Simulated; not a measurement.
# Simulated STM of Mo2NCl2 MXene, 2 layers, AA

What would an STM show on Mo2NCl2 MXene, 2 layers, AA at several biases?

Main program and level: unnamed code; plane-wave DFT, PBE-D3(BJ), built-in PAW, in the first sound run; inputs show where later runs differ.

Report form: the programs' logs are mostly left out.

### 1. The structure

The cell holds 10 atoms: 4 Cl, 4 Mo and 2 N. Cell: a = 2.953 Å, b = 2.953 Å, c = 60.151 Å, α = 90.0°, β = 90.0°, γ = 120.0°. Vacuum lies along c.

### 2. Relaxing the slab

The starting cell is a guess, so the in-plane lattice and the atoms are relaxed first, with the slab cut off from its images along the normal.

The input, input.yaml:

```yaml
crystal:
  lattice:
    - [2.953236, 0.0, 0.0]
    - [-1.476618, 2.5575773994, 0.0]
    - [0.0, 0.0, 60.1512247207]
  atoms:
    - { symbol: Cl, position: [0.3333333333, 0.6666666667, 0.3790446513] }
    - { symbol: Mo, position: [0.6666666667, 0.3333333333, 0.4072658213], spin: 1.0 }
    - { symbol: "N", position: [0.0, 0.0, 0.4266381325] }
    - { symbol: Mo, position: [0.3333333333, 0.6666666667, 0.4460104437], spin: 1.0 }
    - { symbol: Cl, position: [0.6666666667, 0.3333333333, 0.4742316136] }
    - { symbol: Cl, position: [0.3333333333, 0.6666666667, 0.5257683864] }
    - { symbol: Mo, position: [0.6666666667, 0.3333333333, 0.5539895563], spin: 1.0 }
    - { symbol: "N", position: [0.0, 0.0, 0.5733618675] }
    - { symbol: Mo, position: [0.3333333333, 0.6666666667, 0.5927341787], spin: 1.0 }
    - { symbol: Cl, position: [0.6666666667, 0.3333333333, 0.6209553487] }
  periodic: [true, true, false]
magnetization:
  spin_polarized: true
kpoints:
  mp_grid: { grid: [11, 11, 1] }
hamiltonian:
  xc: pbe
  dispersion: d3bj
scf:
  occupations: { method: fermi_dirac, width: 0.05 }
  convergence: { dr2_threshold: 1.0e-09 }
relax:
  f_tol: 0.015
  max_steps: 90
  cell: {}
output:
  write_potential: true
  write_density: true
  volumetric_format: npy
```

Command:

```
dft run input.yaml --threads 4 --pin off --max-ram 12288MiB --backend cpu --events-out ev --progress --plain --runs-dir out
```

Elapsed: 3.1 min, on 4 threads of Arm Neoverse V1, shared host; peak memory 1.4 GiB.

Step by step:

```
step  energy less that of the first step (eV)  largest force component (eV/Å)  volume (Å³)
   1                                   0.0000                          2.1031       454.33
   2                                  -1.5585                          0.3281       473.78
   3                                  -1.7022                          0.5715       467.67
   4                                  -1.8457                          0.3937       452.55
   5                                  -1.8784                          0.1950       448.67
   6                                  -1.8856                          0.0233       450.84
   7                                  -1.8855                          0.0051       451.43
   8                                  -1.8856                          0.0004       451.29
  9*                                  -1.8848                          0.0004       451.29
```

Relaxation steps marked * repeat the geometry before them on a plane-wave basis chosen anew for their cell, so energy and pressure can jump there.

Forces are held to the 12 operations that the run works with; a distortion that breaks them can't arise in this run.

```
cell as run  before  after  change
      a (Å)   2.953  2.943  -0.3 %
      b (Å)   2.953  2.943  -0.3 %
```

The atoms that moved most (Å, along periodic axes as changes of fractional coordinates times the final cell, across vacuum about the mean position):

```
atom     dx     dy      dz  length
Cl10  0.000  0.000   0.722   0.722
 Cl1  0.000  0.000  -0.722   0.722
 Mo9  0.000  0.000   0.593   0.593
 Mo2  0.000  0.000  -0.593   0.593
  N3  0.000  0.000  -0.363   0.363
  N8  0.000  0.000   0.363   0.363
 Mo7  0.000  0.000   0.133   0.133
 Mo4  0.000  0.000  -0.133   0.133
```

The relaxed structure:

```cif
data_structure
_symmetry_space_group_name_H-M 'P 1'
_symmetry_Int_Tables_number 1
_cell_length_a 2.9433
_cell_length_b 2.9433
_cell_length_c 60.1512
_cell_angle_alpha 90.000
_cell_angle_beta 90.000
_cell_angle_gamma 120.000
_cell_volume 451.29
loop_
_atom_site_label
_atom_site_type_symbol
_atom_site_fract_x
_atom_site_fract_y
_atom_site_fract_z
_atom_site_occupancy
Cl1 Cl 0.33333 0.66667 0.36704 1
Mo2 Mo 0.66667 0.33333 0.39741 1
N3 N 0.00000 0.00000 0.42060 1
Mo4 Mo 0.33333 0.66667 0.44379 1
Cl5 Cl 0.66667 0.33333 0.47409 1
Cl6 Cl 0.33333 0.66667 0.52591 1
Mo7 Mo 0.66667 0.33333 0.55621 1
N8 N 0.00000 0.00000 0.57940 1
Mo9 Mo 0.33333 0.66667 0.60259 1
Cl10 Cl 0.66667 0.33333 0.63296 1
```

This step gave:

| Item | Value |
| --- | --- |
| energy at zero smearing | -24916.2621 eV |

The lattice constant a goes from 2.953 to 2.943 Å.

### 3. Band densities for the images

This step: plane-wave DFT, PBE-D3(BJ), built-in PAW; Tersoff-Hamann images.

In the Tersoff-Hamann model the current follows the density of the states between the Fermi level and the bias, at the tip's place. That density is a faint tail, so the mesh is dense, empty bands are added and converged tightly, and narrow windows give the spectrum.

The cell differs from the one that the last finished run ended in (c 60.151 → 32.995 Å).

The input, input.yaml:

```yaml
crystal:
  lattice:
    - [2.9433359911, 0.0, 0.0]
    - [-1.4716679956, 2.5490037402, 0.0]
    - [0.0, 0.0, 32.9950870537]
  atoms:
    - { symbol: Cl, position: [0.3333333333, 0.6666666667, 0.2576141104] }
    - { symbol: Mo, position: [0.6666666667, 0.3333333333, 0.3129827791] }
    - { symbol: "N", position: [0.0, 0.0, 0.3552525887] }
    - { symbol: Mo, position: [0.3333333333, 0.6666666667, 0.3975308684] }
    - { symbol: Cl, position: [0.6666666667, 0.3333333333, 0.4527622213] }
    - { symbol: Cl, position: [0.3333333333, 0.6666666667, 0.5472377787] }
    - { symbol: Mo, position: [0.6666666667, 0.3333333333, 0.6024691316] }
    - { symbol: "N", position: [0.0, 0.0, 0.6447474113] }
    - { symbol: Mo, position: [0.3333333333, 0.6666666667, 0.6870172209] }
    - { symbol: Cl, position: [0.6666666667, 0.3333333333, 0.7423858896] }
kpoints:
  mp_grid: { grid: [24, 24, 1] }
hamiltonian:
  xc: pbe
  dispersion: d3bj
scf:
  occupations: { method: fermi_dirac, width: 0.05 }
  convergence: { dr2_threshold: 1.0e-09 }
  n_extra_bands: 18
efield:
  axis: 3
  dipole_correction: true
  ramp_position: 0.97
  ramp_width: 0.06
output:
  band_densities:
    - { e_range: [-0.8, 0] }
    - { e_range: [-2.0, 0] }
    - { e_range: [-3.0, 0] }
    - { e_range: [0, 0.8] }
    - { e_range: [0, 2.0] }
    - { e_range: [0, 3.0] }
    - { e_range: [-3.0, -2.8] }
    - { e_range: [-2.8, -2.6] }
    - { e_range: [-2.6, -2.4] }
    - { e_range: [-2.4, -2.2] }
    - { e_range: [-2.2, -2.0] }
    - { e_range: [-2.0, -1.8] }
    - { e_range: [-1.8, -1.6] }
    - { e_range: [-1.6, -1.4] }
    - { e_range: [-1.4, -1.2] }
    - { e_range: [-1.2, -1.0] }
    - { e_range: [-1.0, -0.8] }
    - { e_range: [-0.8, -0.6] }
    - { e_range: [-0.6, -0.4] }
    - { e_range: [-0.4, -0.2] }
    - { e_range: [-0.2, 0.0] }
    - { e_range: [0.0, 0.2] }
    - { e_range: [0.2, 0.4] }
    - { e_range: [0.4, 0.6] }
    - { e_range: [0.6, 0.8] }
    - { e_range: [0.8, 1.0] }
    - { e_range: [1.0, 1.2] }
    - { e_range: [1.2, 1.4] }
    - { e_range: [1.4, 1.6] }
    - { e_range: [1.6, 1.8] }
    - { e_range: [1.8, 2.0] }
    - { e_range: [2.0, 2.2] }
    - { e_range: [2.2, 2.4] }
    - { e_range: [2.4, 2.6] }
    - { e_range: [2.6, 2.8] }
    - { e_range: [2.8, 3.0] }
  band_residual_tolerance: 0.0001
  dos: { projected: true, e_range: [-5, 4] }
  write_potential: true
  write_density: true
  volumetric_format: npy
```

Run time: 46 s. Hardware: 4 threads; peak memory 1.3 GiB.

Numbers from this step:

* energy at zero smearing: -24916.2530 eV
* work function, upper face: 4.217 eV
* dipole along the normal: -3.73e-7 e·Å
* decay constant at -0.8 V: 1.217 Å⁻¹
* decay constant at -2 V: 1.265 Å⁻¹
* decay constant at -3 V: 1.291 Å⁻¹
* decay constant at +0.8 V: 1.160 Å⁻¹
* decay constant at +2 V: 1.089 Å⁻¹
* decay constant at +3 V: 0.9752 Å⁻¹

Tip height over the top atom over a1 and a2. Constant current at the density 1.402e-05 e/Å^3, sample bias +0.8 V.

Ten even steps from '_' (3.482 Å) to '@' (3.520 Å):
```
------====++++************++++====------
----====++****##########****++====------
--====++**####%%%%%%%%####**++====------
--==++**##%%%%@@@@@@%%%%##**++==--------
==++**##%%%%@@@@@@@@%%%%##**++==--------
==++**##%%@@@@@@@@@@%%##**++==----------
==**##%%@@@@@@@@@@@@%%##**==----::::----
==**##%%@@@@@@@@@@%%##**==----::::::----
++**##%%@@@@@@@@%%##**++--::::....::::--
++**##%%%%%%%%%%##**++--::..........::--
++**####%%%%####**++--::....____....::--
==****######****==--::..__________..::--
==++********++==--::....________....::--
==++++++++++==----::..__________..::----
============----::....________....::----
--======------::::......__......::::----
--------------::::::........::::::------
------------------::::::::::------------
----------------------------------------
----------========++++++========--------
```
Columns: a1 from 0 to 0.95; rows upwards: a2 from 0 to 0.95.

Tip height over the top atom over a1 and a2. Constant current at the density 6.023e-05 e/Å^3, sample bias +2 V.

Values in Å, 12 rows by 16 columns, each cell a mean:
```
3.478 3.481 3.486 3.492 3.499 3.504 3.508 3.510 3.510 3.507 3.503 3.497 3.490 3.484 3.480 3.477
3.484 3.488 3.494 3.500 3.506 3.510 3.513 3.514 3.511 3.508 3.503 3.497 3.490 3.485 3.482 3.481
3.492 3.496 3.502 3.507 3.512 3.515 3.516 3.516 3.512 3.508 3.503 3.497 3.492 3.488 3.487 3.488
3.500 3.504 3.509 3.513 3.517 3.518 3.517 3.516 3.512 3.507 3.503 3.499 3.494 3.493 3.493 3.496
3.505 3.509 3.512 3.515 3.517 3.517 3.516 3.514 3.510 3.507 3.503 3.500 3.498 3.498 3.499 3.502
3.508 3.511 3.512 3.514 3.514 3.514 3.513 3.511 3.508 3.506 3.503 3.502 3.501 3.502 3.503 3.505
3.506 3.507 3.507 3.508 3.508 3.507 3.507 3.506 3.505 3.504 3.503 3.502 3.503 3.503 3.504 3.505
3.501 3.501 3.501 3.501 3.501 3.501 3.502 3.502 3.503 3.503 3.503 3.503 3.503 3.503 3.502 3.502
3.494 3.493 3.493 3.493 3.494 3.496 3.498 3.500 3.502 3.502 3.503 3.502 3.501 3.500 3.498 3.496
3.486 3.484 3.485 3.486 3.490 3.493 3.497 3.500 3.503 3.503 3.503 3.502 3.499 3.496 3.492 3.488
3.479 3.479 3.481 3.484 3.489 3.494 3.499 3.502 3.504 3.505 3.503 3.500 3.495 3.491 3.486 3.482
3.476 3.477 3.481 3.486 3.493 3.498 3.503 3.506 3.507 3.506 3.503 3.499 3.492 3.487 3.481 3.477
```
Columns: a1 from 0 to 0.95; rows upwards: a2 from 0 to 0.95.

Tip height over the top atom over a1 and a2. Constant current at the density 1.222e-05 e/Å^3, sample bias -0.8 V.

Ten even steps from '0' (3.480 Å) to '9' (3.520 Å):
```
00112345555554321100
01123344555443321100
11223444444443221111
22333444444433322222
33344444444443333333
44444444444444444444
55444444444455555555
65544444445566666666
65544444455677777777
65544444556788888887
65444444567889999887
65443445678899999887
54333345678999999876
43323345678999998765
32222345678999987654
21112345678999876543
11112345678888765432
00012345678887654321
00012345677776543210
00012345666665432100
```
Columns: a1 from 0 to 0.95; rows upwards: a2 from 0 to 0.95.

Tip height over the top atom over a1 and a2. Constant current at the density 2.351e-05 e/Å^3, sample bias -3 V.

Values in Å, 12 rows by 16 columns, each cell a mean:
```
3.496 3.496 3.495 3.495 3.495 3.494 3.494 3.494 3.494 3.494 3.495 3.495 3.495 3.496 3.496 3.496
3.497 3.495 3.493 3.491 3.489 3.487 3.486 3.486 3.487 3.488 3.491 3.493 3.495 3.497 3.497 3.497
3.498 3.495 3.491 3.487 3.483 3.481 3.480 3.481 3.483 3.487 3.491 3.495 3.498 3.500 3.501 3.500
3.499 3.494 3.489 3.483 3.479 3.477 3.478 3.480 3.485 3.491 3.496 3.501 3.505 3.506 3.506 3.504
3.500 3.494 3.488 3.483 3.479 3.479 3.481 3.485 3.492 3.498 3.504 3.508 3.511 3.511 3.510 3.506
3.500 3.494 3.488 3.483 3.481 3.483 3.487 3.493 3.501 3.507 3.512 3.516 3.517 3.516 3.513 3.508
3.500 3.494 3.489 3.487 3.488 3.491 3.496 3.502 3.510 3.515 3.519 3.521 3.521 3.518 3.514 3.508
3.499 3.495 3.492 3.491 3.493 3.498 3.503 3.510 3.516 3.520 3.522 3.523 3.521 3.517 3.512 3.507
3.499 3.495 3.494 3.495 3.499 3.503 3.508 3.514 3.519 3.522 3.522 3.522 3.519 3.515 3.510 3.504
3.497 3.496 3.496 3.498 3.502 3.506 3.510 3.514 3.517 3.518 3.518 3.517 3.513 3.509 3.505 3.501
3.496 3.496 3.497 3.499 3.502 3.505 3.508 3.510 3.512 3.512 3.511 3.509 3.506 3.503 3.500 3.498
3.495 3.495 3.497 3.498 3.500 3.501 3.502 3.503 3.504 3.503 3.503 3.502 3.500 3.499 3.497 3.496
```
Columns: a1 from 0 to 0.95; rows upwards: a2 from 0 to 0.95.

Density over a1 and a2. Constant height 3.5 Å over the top atom, sample bias -3 V.

Values in units of 1e-5 e/Å³, 12 rows by 16 columns, each cell a mean:
```
2.3 2.3 2.3 2.3 2.3 2.3 2.3 2.3 2.3 2.3 2.3 2.3 2.3 2.3 2.3 2.3
2.3 2.3 2.3 2.3 2.3 2.3 2.3 2.3 2.3 2.3 2.3 2.3 2.3 2.3 2.3 2.3
2.3 2.3 2.3 2.3 2.3 2.2 2.2 2.2 2.3 2.3 2.3 2.3 2.3 2.4 2.4 2.4
2.3 2.3 2.3 2.3 2.2 2.2 2.2 2.2 2.3 2.3 2.3 2.4 2.4 2.4 2.4 2.4
2.4 2.3 2.3 2.2 2.2 2.2 2.2 2.3 2.3 2.3 2.4 2.4 2.4 2.4 2.4 2.4
2.4 2.3 2.3 2.3 2.2 2.3 2.3 2.3 2.4 2.4 2.4 2.4 2.5 2.5 2.4 2.4
2.4 2.3 2.3 2.3 2.3 2.3 2.3 2.4 2.4 2.4 2.5 2.5 2.5 2.5 2.4 2.4
2.3 2.3 2.3 2.3 2.3 2.3 2.4 2.4 2.5 2.5 2.5 2.5 2.5 2.5 2.4 2.4
2.3 2.3 2.3 2.3 2.3 2.4 2.4 2.4 2.5 2.5 2.5 2.5 2.5 2.4 2.4 2.4
2.3 2.3 2.3 2.3 2.4 2.4 2.4 2.4 2.5 2.5 2.5 2.5 2.4 2.4 2.4 2.4
2.3 2.3 2.3 2.3 2.4 2.4 2.4 2.4 2.4 2.4 2.4 2.4 2.4 2.4 2.4 2.3
2.3 2.3 2.3 2.3 2.3 2.4 2.4 2.4 2.4 2.4 2.4 2.4 2.4 2.3 2.3 2.3
```
Columns: a1 from 0 to 0.95; rows upwards: a2 from 0 to 0.95.

Local density of states 4 A over the top atom against energy, zero at the Fermi level; values in e/(Å³ eV):

```
energy (eV)  mean over the cell  over Cl (atom 10)  over Mo (atom 9)
      -2.90              1.6e-6             1.8e-6            1.5e-6
      -2.70              1.6e-6             1.7e-6            1.5e-6
      -2.30              6.0e-7             6.5e-7            5.5e-7
      -2.10              6.9e-7             7.6e-7            6.0e-7
      -1.70              2.4e-6             2.5e-6            2.3e-6
      -1.50              9.8e-7             1.0e-6            9.0e-7
      -1.30              7.6e-7             7.9e-7            6.5e-7
      -0.90              1.2e-6             1.2e-6            1.1e-6
      -0.70              2.2e-6             2.3e-6            2.2e-6
      -0.50              4.6e-6             4.7e-6            4.6e-6
      -0.10              3.6e-6             3.7e-6            3.7e-6
       0.10              3.6e-6             3.6e-6            3.8e-6
       0.50              4.3e-6             4.1e-6            4.6e-6
       0.70              1.0e-5             9.8e-6            1.1e-5
       0.90              1.1e-5             1.1e-5            1.2e-5
       1.30              1.2e-5             1.1e-5            1.2e-5
       1.50              1.3e-5             1.4e-5            1.3e-5
       1.70              1.2e-5             1.3e-5            1.2e-5
       2.10              1.6e-5             1.6e-5            1.7e-5
       2.30              1.3e-5             1.4e-5            1.3e-5
       2.70              3.3e-5             3.5e-5            3.2e-5
       2.90              2.1e-5             2.4e-5            2.0e-5
```

States from -0.8 to 0 eV. Planar mean of the window's density against height over the top atom:

```
height over the top atom (Å)  planar mean of the window's density (e/Å³)
                        1.50                                     0.00144
                        1.75                                      7.9e-4
                        2.00                                      4.4e-4
                        2.25                                      2.4e-4
                        2.50                                      1.3e-4
                        2.75                                      7.4e-5
                        3.00                                      4.1e-5
                        3.25                                      2.2e-5
                        3.50                                      1.2e-5
                        3.75                                      6.7e-6
                        4.00                                      3.6e-6
                        4.25                                      2.0e-6
                        4.50                                      1.1e-6
                        4.75                                      5.8e-7
                        5.00                                      3.2e-7
                        5.25                                      1.7e-7
                        5.50                                      9.3e-8
                        5.75                                      5.1e-8
                        6.00                                      2.8e-8
                        6.25                                      1.5e-8
                        6.50                                      8.3e-9
                        6.75                                      4.6e-9
```

Projected DOS per atom over height of the atomic layer and energy from the Fermi level. Layers: Cl Mo N Mo Cl Cl Mo N Mo Cl from below.

Values in states/eV, 22 rows by 10 columns, each cell a mean:
```
0.15 0.84 0.83 0.84 0.16 0.16 0.84 0.83 0.84 0.15
0.14 0.87 0.76 0.88 0.14 0.14 0.88 0.76 0.87 0.14
0.12 0.61 0.42 0.58 0.11 0.11 0.58 0.42 0.61 0.12
0.20 1.23 0.84 1.22 0.20 0.20 1.22 0.84 1.23 0.20
0.14 1.28 0.60 1.27 0.14 0.14 1.27 0.60 1.28 0.14
0.17 1.35 0.21 1.36 0.17 0.17 1.36 0.21 1.35 0.17
0.21 1.72 0.17 1.71 0.21 0.21 1.71 0.17 1.72 0.21
0.28 1.78 0.09 1.78 0.28 0.28 1.78 0.09 1.78 0.28
0.19 1.16 0.05 1.16 0.18 0.18 1.16 0.05 1.16 0.19
0.15 1.06 0.09 1.06 0.15 0.15 1.06 0.09 1.06 0.15
0.26 1.46 0.29 1.45 0.25 0.25 1.45 0.29 1.46 0.26
0.12 0.83 0.23 0.85 0.12 0.12 0.85 0.23 0.83 0.12
0.17 0.80 0.16 0.79 0.16 0.16 0.79 0.16 0.80 0.17
0.16 0.99 0.27 0.99 0.16 0.16 0.99 0.27 0.99 0.16
0.12 0.60 0.17 0.61 0.12 0.12 0.61 0.17 0.60 0.12
0.19 0.32 0.12 0.32 0.18 0.18 0.32 0.12 0.32 0.19
0.36 0.51 0.19 0.51 0.34 0.34 0.51 0.19 0.51 0.36
0.69 0.40 0.27 0.40 0.65 0.65 0.40 0.27 0.40 0.69
0.50 0.30 0.05 0.30 0.50 0.50 0.30 0.05 0.30 0.50
0.67 0.37 0.04 0.37 0.68 0.68 0.37 0.04 0.37 0.67
0.70 0.39 0.07 0.39 0.69 0.69 0.39 0.07 0.39 0.70
0.77 0.57 0.95 0.56 0.80 0.80 0.56 0.95 0.57 0.77
```
Columns: height of the atomic layer (Å) from 8.5 to 24.5 (not evenly spaced); rows upwards: energy from the Fermi level (eV) from -4.97 to 3.92.

Band density in the ca plane at fractional y = 0.333, with atoms of Mo and Cl within 0.2 Å of it.

Ten steps, logarithmic in the rise over the least value, from '0' (0.00 Å⁻³) to '9' (0.23 Å⁻³), each cell a mean:
```
00000000000112333478986423566534565321122334
00000000000011124699998632455324565421111135
00000000000011124799999632455324455421111136
00000000000011123689998532455424665421111235
00000000000112333468986433577533555321123334
00000000000123443356764445578753333211234443
00000000000124553346653345579863112111234543
00000000000123443357764444578753333211234433
```
Columns run along c (16.0 Å, from fractional 0.09 to 0.58 of the cell), rows up along a (2.9 Å). Atoms in or near the plane, at fractional coordinates: Mo at (0.31, 0.67), Cl at (0.45, 0.67).

Band density in the ca plane at fractional y = 0.333, with atoms of Mo and Cl within 0.2 Å of it.

Values in Å⁻³, 5 rows by 16 columns, each cell a mean:
```
0.10 0.04 0.08 0.03 0.01 0.01 0.07 0.36 0.11 0.04 0.10 0.03 0.08 0.01 0.00 0.00
0.06 0.03 0.05 0.04 0.00 0.01 0.19 0.45 0.24 0.03 0.06 0.03 0.05 0.01 0.00 0.00
0.10 0.04 0.08 0.03 0.01 0.01 0.07 0.36 0.11 0.04 0.10 0.03 0.08 0.01 0.00 0.00
0.14 0.12 0.02 0.01 0.01 0.04 0.03 0.12 0.04 0.05 0.21 0.04 0.02 0.00 0.00 0.00
0.14 0.12 0.02 0.01 0.01 0.04 0.03 0.12 0.04 0.05 0.21 0.04 0.02 0.00 0.00 0.00
```
Columns run along c (16.0 Å, from fractional 0.38 to 0.87 of the cell), rows up along a (2.9 Å). Atoms in or near the plane, at fractional coordinates: Cl at (0.45, 0.67), Mo at (0.60, 0.67), Cl at (0.74, 0.67).

Band density in the ca plane at fractional y = 0.333, with atoms of Mo and Cl within 0.2 Å of it.

Values in Å⁻³, 5 rows by 16 columns, each cell a mean:
```
0.00 0.00 0.00 0.00 0.01 0.02 0.12 0.41 0.09 0.07 0.11 0.08 0.10 0.01 0.01 0.04
0.00 0.00 0.00 0.00 0.00 0.01 0.32 0.52 0.21 0.05 0.07 0.05 0.08 0.01 0.00 0.05
0.00 0.00 0.00 0.00 0.01 0.02 0.12 0.41 0.09 0.07 0.10 0.08 0.10 0.01 0.01 0.04
0.00 0.00 0.00 0.00 0.02 0.07 0.05 0.15 0.05 0.09 0.24 0.04 0.02 0.01 0.04 0.05
0.00 0.00 0.00 0.00 0.02 0.07 0.05 0.15 0.05 0.09 0.24 0.04 0.02 0.01 0.04 0.05
```
Columns run along c (16.0 Å, from fractional 0.09 to 0.58 of the cell), rows up along a (2.9 Å). Atoms in or near the plane, at fractional coordinates: Mo at (0.31, 0.67), Cl at (0.45, 0.67).

By hand: a state at energy E under a flat barrier decays with κ = 0.512 √(barrier in eV) Å⁻¹. For the window at +0.8 V the mean barrier is 4.22 − (+0.40) = 3.82 eV, so κ = 1.00 Å⁻¹ for states at the zone centre; the fit gives 1.16 Å⁻¹. It is larger, as for states with momentum along the surface, which decay faster.

Over the biases and setpoints the corrugation runs from 0.037 to 0.080 Å.

[end of part 1 of 2]

[Logs are printed without paths, hosts, clocks, repeated set-up lines and the standing remarks that a program may print on its own settings, such as how far it seeks lower states.]

[Hosts, paths, dates, database ids (printed as entryN), source tags and the programs' standing remarks are cut or masked in the printed files.]
